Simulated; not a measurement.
# Simulated STM of Fe(100)-c(2x2)-Br, top site, part 2 of 2

Aim: Tersoff-Hamann images and vacuum spectra of Fe(100)-c(2x2)-Br, top site.

Plane-wave DFT, PBE, built-in PAW (the session's first sound run).

So far, work function, upper face (eV): step 2 (relaxation) 5.55.

## Step 3: Band densities for the images (continued)

Band density in the ca plane at fractional y = 0.000, with atoms of Fe and Br within 0.2 Å of it.

Values in Å⁻³, 6 rows by 16 columns, each cell a mean:
```
0.01 0.07 0.00 0.01 0.04 0.00 0.02 0.02 0.00 0.00 0.00 0.00 0.00 0.00 0.00 0.00
0.00 0.00 0.01 0.00 0.00 0.01 0.00 0.00 0.00 0.00 0.00 0.00 0.00 0.00 0.00 0.00
0.00 0.00 0.06 0.02 0.00 0.07 0.01 0.00 0.00 0.00 0.00 0.00 0.00 0.00 0.00 0.00
0.00 0.00 0.04 0.02 0.00 0.05 0.01 0.00 0.00 0.00 0.00 0.00 0.00 0.00 0.00 0.00
0.00 0.01 0.00 0.00 0.00 0.00 0.01 0.00 0.00 0.00 0.00 0.00 0.00 0.00 0.00 0.00
0.01 0.11 0.00 0.02 0.06 0.00 0.03 0.04 0.00 0.00 0.00 0.00 0.00 0.00 0.00 0.00
```
Columns run along c (16.0 Å, from fractional 0.29 to 0.92 of the cell), rows up along a (4.1 Å). Atoms in or near the plane, at fractional coordinates: Fe at (0.34, 0.00), Fe at (0.39, 0.50), Fe at (0.45, 0.00), Fe at (0.50, 0.50), Fe at (0.56, 0.00), Br at (0.65, 0.00).

Band density in the ca plane at fractional y = 0.000, with atoms of Fe and Br within 0.2 Å of it.

Ten steps, logarithmic in the rise over the least value, from '0' (0.0 Å⁻³) to '9' (1.4 Å⁻³), each cell a mean:
```
12577411137984112468630120121100000000000000
12344311124553111245310111111000000000000000
11222222222222222222210011110000000000000000
11112245531112565321100000000000000000000000
11111268842113797421100000000000000000000000
11111269842113898321100000000000000000000000
11111257642113676421100000000000000000000000
11112233321112343222110000000000000000000000
11233221123432112234210111111000000000000000
12466311136774112357520121111000000000000000
12587411137984112579730220121100000000000000
```
Columns run along c (16.0 Å, from fractional 0.29 to 0.92 of the cell), rows up along a (4.1 Å). Atoms in or near the plane, at fractional coordinates: Fe at (0.34, 0.00), Fe at (0.39, 0.50), Fe at (0.45, 0.00), Fe at (0.50, 0.50), Fe at (0.56, 0.00), Br at (0.65, 0.00).

By hand: a state at energy E under a flat barrier decays with κ = 0.512 √(barrier in eV) Å⁻¹. For the window at +0.1 V the mean barrier is 5.54 − (+0.05) = 5.49 eV, so κ = 1.20 Å⁻¹ for states at the zone centre; the fit gives 1.34 Å⁻¹. It is larger, as for states with momentum along the surface, which decay faster.

Over the biases and setpoints the corrugation runs from 0.47 to 0.98 Å.

## Step 4: Varying the input

A run with a changed input: it repeats the earlier run that gave the images with kpoints.mp_grid.grid from [16, 16, 1] to [4, 4, 1]; its output block differs too.

The input, input.yaml:

```yaml
crystal:
  lattice:
    - [4.058792924, 0.0, 0.0]
    - [0.0, 4.058792924, 0.0]
    - [0.0, 0.0, 25.3099058349]
  atoms:
    - { symbol: Fe, position: [0.0, 0.0, 0.3358368876], spin: 2.5 }
    - { symbol: Fe, position: [0.5, 0.5, 0.3358368876], spin: 2.5 }
    - { symbol: Fe, position: [0.0, 0.5, 0.3925340562], spin: 2.5 }
    - { symbol: Fe, position: [0.5, 0.0, 0.3925340562], spin: 2.5 }
    - { symbol: Fe, position: [0.0, 0.0, 0.4489654657], spin: 2.5 }
    - { symbol: Fe, position: [0.5, 0.5, 0.4490771327], spin: 2.5 }
    - { symbol: Fe, position: [0.0, 0.5, 0.5047523824], spin: 2.5 }
    - { symbol: Fe, position: [0.5, 0.0, 0.5047523824], spin: 2.5 }
    - { symbol: Fe, position: [0.0, 0.0, 0.560262172], spin: 2.5 }
    - { symbol: Fe, position: [0.5, 0.5, 0.5610252406], spin: 2.5 }
    - { symbol: Br, position: [0.0, 0.0, 0.6506202669] }
magnetization:
  spin_polarized: true
kpoints:
  mp_grid: { grid: [4, 4, 1] }
hamiltonian:
  xc: pbe
scf:
  occupations: { method: fermi_dirac, width: 0.05 }
  convergence: { dr2_threshold: 1.0e-09 }
  n_extra_bands: 23
efield:
  axis: 3
  dipole_correction: true
  ramp_position: 0.97
  ramp_width: 0.06
output:
  band_densities: [{ e_range: [-0.5, 0] }, { e_range: [0, 0.5] }]
  write_potential: true
  write_density: true
  volumetric_format: npy
```

The run is started by

```bash
> dft run input.yaml --threads 4 --pin off --max-ram 12288MiB --backend cpu --events-out ev --progress --plain --runs-dir out
```

Wall time 39 s (4 threads of Intel Xeon Platinum 8259CL at 2.50GHz (Skylake/Cascade Lake), shared host); peak memory 1.5 GiB.

```csv
quantity,this run,earlier run,difference
"work function, upper face (eV)",5.616,5.545,0.071
"work function, lower face (eV)",3.970,3.893,0.078
dipole along the normal (e·Å),-0.1499,-0.1504,5.6e-4
total moment (μB),26.91,26.79,0.12
decay constant at -0.5 V (Å⁻¹),1.294,1.301,-0.0077
"corrugation at -0.5 V, setpoint from 3.5 Å (Å)",0.6424,0.7347,-0.092
"corrugation at -0.5 V, setpoint from 3.5 Å, polarised tip (Å)",0.6421,0.7365,-0.094
decay constant at +0.5 V (Å⁻¹),1.463,1.361,0.10
"corrugation at +0.5 V, setpoint from 3.5 Å (Å)",0.7838,0.5898,0.19
```

What moves beyond 0.01 in its unit (for the dipole 0.5 % and 5e-5 e·Å, for corrugations under 0.1 Å a tenth of their size): corrugation at +0.5 V, setpoint from 3.5 Å (+0.194 Å), decay constant at +0.5 V (+0.102 Å⁻¹), corrugation at -0.5 V, setpoint from 3.5 Å, polarised tip (-0.0945 Å), corrugation at -0.5 V, setpoint from 3.5 Å (-0.0923 Å) and work function, lower face (+0.0775 eV), among others.

The change shows in the results, which are not taken further.

## Step 5: A changed input

An input spoilt on purpose, to show how the run answers: it repeats the earlier run that gave the images with kpoints.KSPACING to 400, and scf.max_iter set to 50; its output block differs too.

Changes to input.yaml since step 4:

```diff
@@ -20,3 +20,4 @@
 kpoints:
-  mp_grid: { grid: [4, 4, 1] }
+  mp_grid: { grid: [16, 16, 1] }
+  KSPACING: 400
 hamiltonian:
@@ -27,2 +28,3 @@
   n_extra_bands: 23
+  max_iter: 50
 efield:
```

Run time: 0.03 s. Hardware: 4 threads; peak memory 0.029 GiB.

The input was rejected at the start.

The program's message: “Error: YAML parse error: error: line 22 column 3: unknown field `KSPACING`, expected one of mp_grid, list, band_path, initial_grid, further_shifts”

The fault put into the input: a keyword of another program.

## Step 6: Results

```yaml
work_function: 5.54 eV
filled_states_sample_bias_minus_0p1_v_setpoint_the_mean_density_at_3p5_a: corrugation 0.77 Å, highest over Br
filled_states_sample_bias_minus_0p5_v_setpoint_the_mean_density_at_3p5_a: corrugation 0.73 Å, highest over Br
filled_states_sample_bias_minus_1_v_setpoint_the_mean_density_at_3p5_a: corrugation 0.69 Å, highest over Br
empty_states_sample_bias_plus_0p1_v_setpoint_the_mean_density_at_3p5_a: corrugation 0.98 Å, highest over Br
empty_states_sample_bias_plus_0p5_v_setpoint_the_mean_density_at_3p5_a: corrugation 0.59 Å, highest over Br
empty_states_sample_bias_plus_1_v_setpoint_the_mean_density_at_3p5_a: corrugation 0.47 Å, highest over Br
```

In words: The bright spots lie over Br in the filled states and over Br in the empty states, with corrugations from 0.47 to 0.98 Å. Between 3 and 5 Å the density falls as exp(−2κz) with κ from 1.29 to 1.37 Å⁻¹, so the current drops by a factor of 13 to 15 per ångström. A spin-polarised tip changes the corrugation; over all biases run the largest change is from 0.47 to 0.63 Å. Windows of 0.1 eV or less hold few states of the mesh, so their images are sensitive to sampling. The Tersoff-Hamann model takes an s-wave tip and leaves out forces between tip and sample. The in-plane cell was held at the value typed in, not relaxed. The magnetic order is the one reached from the typed start; other orders were not compared. Spin-orbit coupling is left out.

[Logs are printed without paths, hosts, clocks, repeated set-up lines and the standing remarks that a program may print on its own settings, such as how far it seeks lower states.]

[Hosts, paths, dates, database ids (printed as entryN), source tags and the programs' standing remarks are cut or masked in the printed files.]
